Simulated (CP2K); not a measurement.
Consider borohydride at its PBE geometry (Å).

```xyz
5

B     0.0000    0.0000    0.0000
H    -0.7903   -0.8343   -0.4670
H     0.1679   -0.2210    1.2091
H    -0.4651    1.1400   -0.1513
H     1.0875   -0.0847   -0.5907
```

Method: CP2K XAS_TDP, all-electron GAPW, PBEh(45%), aug-cc-pVTZ, TDA, GW2X-corrected core level, no relativity.

Predict the bright core excitations at the B K edge.

Leading lines: B1 190.20 eV. The leading line of an atom is its first one with 35 % of the strongest within 2.5 eV of its lowest line over the strength cut. Core ionisation energies at this level: B1 187.59 eV.

The first six lines of each atom computed with a strength over 0.0015:

```
              atom  energy (eV)  states  strength, one atom  above the computed threshold
B1 (bonded to 4 H)       190.20       3              0.0070                           yes
                         190.95       1              0.0039                           yes
                         190.99       1              0.0040                           yes
                         191.01       1              0.0041                           yes
                         193.50       1              0.0085                           yes
                         193.52       2              0.0164                           yes
```

Lines are vertical, at one geometry, with no vibrational structure. GW2X ionisation energies and lines can be off by 1 to 2 eV either way, and a good line position may hide errors that cancel. These values hold no scalar relativity. Rydberg lines, and the discretised continuum above threshold, depend on the basis and the box. The ion (charge -1) is isolated, with no counter-ion or solvent. In an isolated anion many lines lie above the ionisation threshold and are held only by the finite basis.

Run time: 9.7 s on 2 threads of Arm Neoverse V2, shared host (CP2K, core-level spectrum, PBEh(45%), all-electron, BH4, 5 atoms, charge -1, basis aug-cc-pVTZ).

[Banner, clock and machine lines of the logs are left out without a mark of their own.]

[Logs are printed without paths, hosts, clocks, repeated set-up lines and the standing remarks that a program may print on its own settings, such as how far it seeks lower states.]

[Hosts, paths, dates, database ids (printed as entryN), source tags and the programs' standing remarks are cut or masked in the printed files.]
